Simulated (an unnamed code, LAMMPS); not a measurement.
# Molecular dynamics of glassy 32SiO2-46B2O3-11MgO-11CaO (mol %) (137 atoms), part 2 of 3

Aim: follow glassy 32SiO2-46B2O3-11MgO-11CaO (mol %) (137 atoms) for a short time with forces from DFT, then look at structure and electrons in the last frame.

unnamed code; Kohn-Sham DFT, PBE, PAW (set soft_2), plane waves.

The cell: 12 Si, 34 B, 4 Mg, 4 Ca and 83 O. The quench rate of 100 K/ps is orders of magnitude faster than experiment. The network of bonds at the start is that of the classical potential that made the cell. The Brillouin zone is sampled at Γ only, in a cell whose shortest periodic width is 11 Å.

So far. Step 3 (Single point at the start): The r.m.s. force component of 1.2 eV/Å and the pressure of -2.9 GPa set the starting point.

### 4. Dynamics started at 400 K

A Nosé–Hoover thermostat steers the temperature while disturbing the dynamics little. The time step is 1.0 fs.

input.yaml reads:

```yaml
crystal:
  lattice:
    - [11.46311, 0.0, 0.0]
    - [0.0, 11.46311, 0.0]
    - [0.0, 0.0, 11.46311]
  atoms:
    [... the 137 atom lines of step 3 ...]
kpoints:
  mp_grid: { grid: [1, 1, 1] }
hamiltonian:
  xc: pbe
scf:
  occupations: { method: fixed }
output:
  forces: true
  stress: true
md:
  timestep: 1.0
  n_steps: 158
  ensemble: nvt_nose_hoover
  temperature: 400
  initial_velocities: maxwell_boltzmann
  seed: 5240
```

The run is started by

```console
dft run input.yaml --threads 4 --pin off --max-ram 8192MiB --backend cpu --events-out ev --progress --plain --runs-dir out
```

Numbers of over 12 decimals in the logs are rounded to 6 here.

The program printed:

```text
Warning: md: disabling space-group detection — thermal motion breaks the input geometry's symmetry, so no spatial operation reduces the k-mesh or symmetrises the density; time reversal is kept, so that k and −k are solved as one point where they differ and the mesh holds both, and exact exchange and, on two spinor components, a DFT+U term hold to it where the run has them: [...]
Warning: output.stress: scf.convergence.dr2_threshold = 1e-7 eV (the SCF's general default) is looser than the 1.08e-8 eV advised for a printed stress (1e-10 eV for each atom of the cell: 137, of which 108 are counted). What an SCF threshold leaves in a stress goes as its square root, and in the free energy as the threshold itself, and one threshold admits the most on a small cell: [...]
[...]
Crystal: 137 atoms, lattice volume = 1506.286 Å³
Basis set: ecut = 420 eV, 29423 PW (Γ), exchange–correlation on 160×160×160 points (8 copies of the dense FFT grid, shifted against one another)
Bands: 501, of which v1, the nominal top of the filled ones, is band 364 counted from 1 (363 counted from 0)
Symmetry: 1 space group operations
k-points: 1
[...]
SCF iter   1: F=—  HF=-75110.447209 eV  |F-HF|=—  |Δ(HF+E_count)|=         —  Δρ=4.52e-3  dr2=6.66e-1  ethr=1.77e-3  ⟨swp⟩=6.0  Hψ=1604  notcnv=0  defer=134
[...]
SCF iter  11: F=-75110.276080 eV  HF=-75110.276080 eV  |F-HF|=4.02e-9  |Δ(HF+E_count)|=   3.62e-9  Δρ=7.34e-7  dr2=8.07e-9  ethr=1.37e-11  ⟨swp⟩=4.0  Hψ=1443  notcnv=0
SCF 1 converged in 11 iterations: F = -75110.276080 eV  dr2 = 8.07e-9
[...]
md step     0: t =     0.00 fs  T =   400.0 K  F+E_penalty+E_count = -75110.27608003 eV  E_kin = 7.031744 eV  conserved = -75103.24433609 eV  P_inst = -2.3846 GPa  (11 SCF iters)
[... from here on, the SCF cycles and remarks between the steps are left out ...]
md step     1: t =     1.00 fs  T =   398.3 K  F+E_penalty+E_count = -75110.24612300 eV  E_kin = 7.002683 eV  conserved = -75103.24344053 eV  P_inst = -2.3369 GPa  (9 SCF iters)
md step     2: t =     2.00 fs  T =   409.2 K  F+E_penalty+E_count = -75110.43905027 eV  E_kin = 7.194194 eV  conserved = -75103.24485838 eV  P_inst = -2.2440 GPa  (9 SCF iters)
md step     3: t =     3.00 fs  T =   431.4 K  F+E_penalty+E_count = -75110.83270251 eV  E_kin = 7.584204 eV  conserved = -75103.24846114 eV  P_inst = -2.1076 GPa  (9 SCF iters)
md step     4: t =     4.00 fs  T =   461.7 K  F+E_penalty+E_count = -75111.37032785 eV  E_kin = 8.116356 eV  conserved = -75103.25376562 eV  P_inst = -1.9280 GPa  (9 SCF iters)
md step     5: t =     5.00 fs  T =   495.4 K  F+E_penalty+E_count = -75111.96872187 eV  E_kin = 8.708203 eV  conserved = -75103.25986770 eV  P_inst = -1.7057 GPa  (5 SCF iters)
md step     6: t =     6.00 fs  T =   527.1 K  F+E_penalty+E_count = -75112.53297048 eV  E_kin = 9.265912 eV  conserved = -75103.26550414 eV  P_inst = -1.4429 GPa  (4 SCF iters)
md step     7: t =     7.00 fs  T =   552.0 K  F+E_penalty+E_count = -75112.97650583 eV  E_kin = 9.704083 eV  conserved = -75103.26931553 eV  P_inst = -1.1466 GPa  (4 SCF iters)
md step     8: t =     8.00 fs  T =   566.9 K  F+E_penalty+E_count = -75113.24220711 eV  E_kin = 9.966465 eV  conserved = -75103.27028362 eV  P_inst = -0.8298 GPa  (4 SCF iters)
md step     9: t =     9.00 fs  T =   571.2 K  F+E_penalty+E_count = -75113.31763342 eV  E_kin = 10.040717 eV  conserved = -75103.26823772 eV  P_inst = -0.5125 GPa  (4 SCF iters)
md step    10: t =    10.00 fs  T =   566.6 K  F+E_penalty+E_count = -75113.23689589 eV  E_kin = 9.960006 eV  conserved = -75103.26413988 eV  P_inst = -0.2196 GPa  (9 SCF iters)
md step    11: t =    11.00 fs  T =   556.8 K  F+E_penalty+E_count = -75113.06536284 eV  E_kin = 9.787976 eV  conserved = -75103.25979476 eV  P_inst = 0.0236 GPa  (4 SCF iters)
md step    12: t =    12.00 fs  T =   545.6 K  F+E_penalty+E_count = -75112.87198719 eV  E_kin = 9.591948 eV  conserved = -75103.25693079 eV  P_inst = 0.1968 GPa  (4 SCF iters)
md step    13: t =    13.00 fs  T =   535.7 K  F+E_penalty+E_count = -75112.70312443 eV  E_kin = 9.417730 eV  conserved = -75103.25617562 eV  P_inst = 0.2898 GPa  (4 SCF iters)
md step    14: t =    14.00 fs  T =   527.9 K  F+E_penalty+E_count = -75112.57255037 eV  E_kin = 9.279856 eV  conserved = -75103.25682267 eV  P_inst = 0.3038 GPa  (4 SCF iters)
md step    15: t =    15.00 fs  T =   521.7 K  F+E_penalty+E_count = -75112.47131735 eV  E_kin = 9.170698 eV  conserved = -75103.25758269 eV  P_inst = 0.2497 GPa  (4 SCF iters)
md step    16: t =    16.00 fs  T =   516.4 K  F+E_penalty+E_count = -75112.38672397 eV  E_kin = 9.078428 eV  conserved = -75103.25760721 eV  P_inst = 0.1441 GPa  (4 SCF iters)
md step    17: t =    17.00 fs  T =   512.0 K  F+E_penalty+E_count = -75112.31549783 eV  E_kin = 8.999770 eV  conserved = -75103.25692171 eV  P_inst = 0.0053 GPa  (4 SCF iters)
md step    18: t =    18.00 fs  T =   508.6 K  F+E_penalty+E_count = -75112.26460284 eV  E_kin = 8.941150 eV  conserved = -75103.25607839 eV  P_inst = -0.1491 GPa  (4 SCF iters)
md step    19: t =    19.00 fs  T =   507.0 K  F+E_penalty+E_count = -75112.24399386 eV  E_kin = 8.912028 eV  conserved = -75103.25556579 eV  P_inst = -0.3027 GPa  (4 SCF iters)
md step    20: t =    20.00 fs  T =   507.3 K  F+E_penalty+E_count = -75112.25967365 eV  E_kin = 8.918283 eV  conserved = -75103.25548776 eV  P_inst = -0.4409 GPa  (9 SCF iters)
md step    21: t =    21.00 fs  T =   509.7 K  F+E_penalty+E_count = -75112.31191579 eV  E_kin = 8.960360 eV  conserved = -75103.25562929 eV  P_inst = -0.5514 GPa  (4 SCF iters)
md step    22: t =    22.00 fs  T =   514.0 K  F+E_penalty+E_count = -75112.39810848 eV  E_kin = 9.035891 eV  conserved = -75103.25569372 eV  P_inst = -0.6251 GPa  (4 SCF iters)
md step    23: t =    23.00 fs  T =   520.1 K  F+E_penalty+E_count = -75112.51695652 eV  E_kin = 9.143696 eV  conserved = -75103.25549814 eV  P_inst = -0.6560 GPa  (4 SCF iters)
[...]
md step   151: t =   151.00 fs  T =   459.8 K  F+E_penalty+E_count = -75114.62525867 eV  E_kin = 8.082887 eV  conserved = -75103.26110930 eV  P_inst = 1.0921 GPa  (4 SCF iters)
md step   152: t =   152.00 fs  T =   471.9 K  F+E_penalty+E_count = -75114.85934843 eV  E_kin = 8.294930 eV  conserved = -75103.26274711 eV  P_inst = 1.0890 GPa  (4 SCF iters)
md step   153: t =   153.00 fs  T =   485.5 K  F+E_penalty+E_count = -75115.12258224 eV  E_kin = 8.534703 eV  conserved = -75103.26518354 eV  P_inst = 1.0894 GPa  (4 SCF iters)
md step   154: t =   154.00 fs  T =   498.6 K  F+E_penalty+E_count = -75115.37784352 eV  E_kin = 8.765772 eV  conserved = -75103.26765061 eV  P_inst = 1.0982 GPa  (4 SCF iters)
md step   155: t =   155.00 fs  T =   509.2 K  F+E_penalty+E_count = -75115.58759612 eV  E_kin = 8.951408 eV  conserved = -75103.26934629 eV  P_inst = 1.1204 GPa  (4 SCF iters)
md step   156: t =   156.00 fs  T =   515.7 K  F+E_penalty+E_count = -75115.72593326 eV  E_kin = 9.066231 eV  conserved = -75103.26983765 eV  P_inst = 1.1591 GPa  (4 SCF iters)
md step   157: t =   157.00 fs  T =   517.8 K  F+E_penalty+E_count = -75115.78518912 eV  E_kin = 9.102644 eV  conserved = -75103.26921354 eV  P_inst = 1.2144 GPa  (4 SCF iters)
md step   158: t =   158.00 fs  T =   515.9 K  F+E_penalty+E_count = -75115.77481593 eV  E_kin = 9.069821 eV  conserved = -75103.26793442 eV  P_inst = 1.2838 GPa  (9 SCF iters)
SCF converged after 9 iterations
Free energy (F): -75115.774816 eV
[...]
Internal energy: -75115.774816 eV  (E = F + TS)
E sigma→0 (E₀):  -75115.774816 eV
Fermi energy:    4.309227 eV
[...]
--- Forces (eV/Å), atoms counted from 1 ---
  atom   1  Si    -1.65342098    -1.80565998    -0.08261444
  atom   2  Si    -0.78968954    -1.09891826    -1.01997873
  atom   3  Si    -0.62421425    -0.85450965    -0.77283961
  atom   4  Si    -0.74100780     1.73393922     1.22005602
  atom   5  Si    -1.15971028     0.07335258    -0.70272519
  atom   6  Si     1.58334851     1.49213469     0.03637258
  atom   7  Si     0.46257882     1.45248774    -0.18975556
  atom   8  Si     0.77078848    -1.44296277    -0.54296499
  atom   9  Si    -1.93598724    -0.92905410     0.39096468
  atom  10  Si    -3.15348996     0.44523584     0.66118979
  atom  11  Si     0.94923798     1.01987169    -1.26124196
  atom  12  Si    -1.34040704    -0.06195499     0.03219825
  atom  13  B     -2.32942919    -1.00322171    -0.13935102
  atom  14  B      0.10633569     0.15052506    -0.75645058
[...]
atom 136  O      0.71940104     0.77145261    -1.28849209
  atom 137  O      1.65185378    -0.88286414    -0.59515282
  max |Σ_I F_I| component: 3.79e-5 eV/Å
--- Stress (GPa, compression-positive) ---
        0.618428      -0.245213       0.877507
       -0.245211       0.025205       0.995589
        0.877502       0.995587       1.264137
  P = ⅓ Tr σ = 0.6359 GPa (6.359 kbar)
--- MD trajectory: 158 steps, t = 0.0 → 158.0 fs ---
  final state: T = 515.9 K   F+E_penalty+E_count = -75115.77481593 eV   E_kin = 9.069821 eV
  conserved energy: peak-to-peak 2.684e-2 eV (1.959e-4 eV/atom) over 158.0 fs
```

Elapsed: 25 min, on 4 threads of Intel Xeon Platinum 8559C (Emerald Rapids), shared host; peak memory 2.5 GiB.

The program notes that the SCF threshold is loose for the stress and it switched symmetry off.

Rows from the run:

```tsv
time (fs)	T (K)	potential (meV/atom)	conserved (meV/atom)
0.0	400	0.0	0.00
11.0	557	-20.4	-0.11
21.0	510	-14.9	-0.08
32.0	625	-30.9	-0.15
42.0	585	-27.8	-0.13
53.0	557	-26.8	-0.13
63.0	558	-29.4	-0.12
74.0	550	-30.9	-0.13
84.0	528	-30.1	-0.14
95.0	507	-29.2	-0.13
105.0	526	-33.2	-0.16
116.0	520	-34.1	-0.16
126.0	492	-32.1	-0.13
137.0	452	-28.7	-0.12
147.0	443	-29.0	-0.13
158.0	516	-40.1	-0.17
```

Mean square displacement from the first frame to the last: Si 0.095 Å², B 0.22 Å², Mg 0.11 Å², Ca 0.14 Å², O 0.25 Å².

The mean square displacement by time lag:

```tsv
time lag (fs)	B (Å²)	Ca (Å²)	Mg (Å²)	O (Å²)	Si (Å²)
1.0	1.2e-4	3.6e-5	4.3e-5	8.1e-5	4.5e-5
4.0	0.00192	5.8e-4	6.8e-4	0.00128	7.1e-4
7.0	0.00541	0.00178	0.00208	0.00380	0.00212
10.0	0.00977	0.00361	0.00417	0.00739	0.00414
14.0	0.0155	0.00701	0.00794	0.0133	0.00747
17.0	0.0190	0.0102	0.0114	0.0184	0.0102
20.0	0.0219	0.0140	0.0153	0.0237	0.0131
23.0	0.0244	0.0182	0.0195	0.0293	0.0159
27.0	0.0279	0.0244	0.0256	0.0370	0.0197
30.0	0.0307	0.0295	0.0303	0.0429	0.0226
33.0	0.0335	0.0348	0.0351	0.0490	0.0256
36.0	0.0362	0.0403	0.0399	0.0551	0.0287
40.0	0.0394	0.0479	0.0462	0.0632	0.0330
43.0	0.0418	0.0536	0.0509	0.0693	0.0364
46.0	0.0445	0.0594	0.0554	0.0753	0.0398
49.0	0.0479	0.0651	0.0598	0.0814	0.0431
53.0	0.0537	0.0725	0.0654	0.0895	0.0475
56.0	0.0587	0.0779	0.0694	0.0957	0.0507
59.0	0.0641	0.0832	0.0731	0.102	0.0536
62.0	0.0696	0.0884	0.0766	0.108	0.0563
66.0	0.0766	0.0950	0.0808	0.116	0.0595
69.0	0.0816	0.0998	0.0836	0.122	0.0615
72.0	0.0864	0.104	0.0860	0.128	0.0633
75.0	0.0911	0.109	0.0881	0.134	0.0648
79.0	0.0969	0.114	0.0906	0.141	0.0664
```

Over the second half of 158 fs the temperature averages 498 K, falling from about 517 to 469 K (means over the first and last quarter of that half). The conserved energy stays within 0.20 meV/atom, peak to peak. From first frame to last O has the largest mean square displacement, 0.25 Å² at the end; the farthest move is 1.50 Å. The mean temperature of 498 K lies well off the 400 K of the input, so the thermostat hasn't yet brought the run to equilibrium. The run spans 0.16 ps, too short for its means to be equilibrium values.

### 5. Distances and neighbours late in the run

The g(r) is a mean over the second half; what follows it is taken at the last frame.

Bonds before and after, by the cutoffs listed below:

```tsv
pair	bonds before	bonds after	mean before (Å)	mean after (Å)	spread before (Å)	spread after (Å)
O-B	112	111	1.428	1.421	0.046	0.073
O-Si	48	48	1.639	1.642	0.032	0.043
O-Mg	23	23	2.123	2.164	0.183	0.237
```

Density 2.52 g/cm³, 10.99 Å³ an atom.

Mean of 15 frames. g(r), total and by pair (bins of 0.2 Å):

```tsv
r (Å)	total	O-O	O-B	O-Si	O-Ca	O-Mg	B-B
1.20	0.11	0.00	0.37	0.00	0.00	0.00	0.00
1.40	3.08	0.00	10.25	0.00	0.00	0.00	0.00
1.60	1.39	0.00	1.19	9.72	0.00	0.00	0.00
1.80	0.13	0.00	0.02	1.05	0.00	0.42	0.00
2.00	0.22	0.00	0.05	0.00	0.32	5.62	0.00
2.20	0.27	0.39	0.05	0.00	1.61	1.58	0.00
2.40	1.40	3.24	0.06	0.00	2.67	0.82	0.63
2.60	1.12	1.69	0.16	0.01	2.17	0.46	3.27
2.80	0.91	1.25	0.36	0.14	0.83	0.24	1.33
3.00	0.79	0.82	0.80	0.57	0.83	0.41	0.26
3.20	0.97	0.77	1.20	1.30	0.55	0.82	0.57
3.40	1.01	0.74	1.38	1.04	1.22	0.84	0.56
3.60	1.17	0.76	1.72	1.43	1.04	1.39	0.95
3.80	1.15	0.65	1.62	1.73	0.66	1.24	1.26
4.00	1.04	0.79	1.12	1.60	0.91	1.60	0.97
4.20	1.01	1.00	0.86	1.02	1.19	1.48	1.28
4.40	1.03	1.29	0.72	0.78	1.15	1.04	1.28
4.60	1.05	1.35	0.88	0.69	0.99	0.98	0.99
4.80	1.02	1.25	0.94	0.65	1.22	0.68	0.91
5.00	0.98	1.10	0.91	0.86	1.23	0.64	0.98
5.20	0.94	1.00	0.90	0.87	0.82	0.86	0.97
5.40	0.94	0.94	0.87	1.26	0.70	0.60	0.90
5.60	0.97	0.88	1.04	1.04	0.91	1.04	0.84
```

Bonds by pair of elements; cutoffs follow the first minimum of g(r), held within bounds set by covalent radii, and pairs that aren't listed don't count as bonded:

```tsv
pair A-B	cutoff (Å)	bonds	mean length (Å)	spread (Å)	shortest (Å)	B about A	A about B
O-B	1.83	111	1.42	0.073	1.29	1.34	3.27
O-Si	2.12	48	1.64	0.043	1.55	0.578	4
O-Ca	2.88	24	2.49	0.19	2.08	0.289	6
O-Mg	2.75	23	2.16	0.237	1.89	0.277	5.75
```

The cutoff for O-Ca falls short of the minimum of g(r), so counts run low and odd coordinations can be artefacts.

How many atoms have how many bonded neighbours:

```tsv
element	mean	2	3	4	5	6	7
B	3.27	0	25	9	0	0	0
Ca	6	0	0	0	1	2	1
Mg	5.75	0	0	0	1	3	0
O	2.48	48	30	5	0	0	0
Si	4	0	0	12	0	0	0
```

Bond angles (no mean is given where the spread exceeds 20°):

```tsv
angle	count	mean (°)	spread (°)
O-B-O	129	115	7.9
O-Si-O	72	109	6.7
O-Ca-O	61	-	-
O-Mg-O	55	-	-
B-O-Si	39	132	13.1
```

Oxygen atoms by the number of network formers (Si, P, Ge, B, Al, As, Ga) bound to them:

```tsv
network formers bound to O	O atoms	per cent
0	0	0
1	7	8.4
2	76	91.6
```

Network units: each former by its oxygen neighbours and how many of them bridge to another former:

```tsv
former	O neighbours	bridging O	atoms
Si	4	3	1
Si	4	4	11
B	3	2	5
B	3	3	20
B	4	3	1
B	4	4	8
```

Bond length by coordination (bonds to H left out):

```tsv
element	coordination	atoms	mean bond length (Å)
B	3	25	1.39
B	4	9	1.49
Ca	5	1	2.44
Ca	6	2	2.50
Ca	7	1	2.50
Mg	5	1	2.06
Mg	6	3	2.19
O	2	48	1.49
O	3	30	1.81
O	4	5	1.99
```

Rings of the network by King's shortest-path rule, up to 12 atoms, one path for each pair of neighbours; H, halogens, alkali and alkaline-earth atoms are left out, and the last column divides by all other atoms, bonded or not:

```tsv
ring size (atoms)	rings	per network atom
8	2	0.016
10	5	0.039
12	9	0.07
```

First main peaks of g(r), for some of the pairs, lie near 2.4 Å (O-O), 1.4 Å (O-B), 1.6 Å (O-Si), 2.5 Å (O-Ca), 2.0 Å (O-Mg) and 2.6 Å (B-B). The O-B-O angle averages 115° with a spread of 8°. 92 % of the oxygens bridge two formers (Si and B) and 8 % are non-bridging. The commonest B unit has 3 oxygens, 3 of them shared with other formers (20 of 34 atoms). Rings of 12 atoms are the most common (56 % of those counted); sizes run from 8 to 12, where the search stops.

[end of part 2 of 3]

[Logs are printed without paths, hosts, clocks, repeated set-up lines and the standing remarks that a program may print on its own settings, such as how far it seeks lower states.]

[Hosts, paths, dates, database ids (printed as entryN), source tags and the programs' standing remarks are cut or masked in the printed files.]
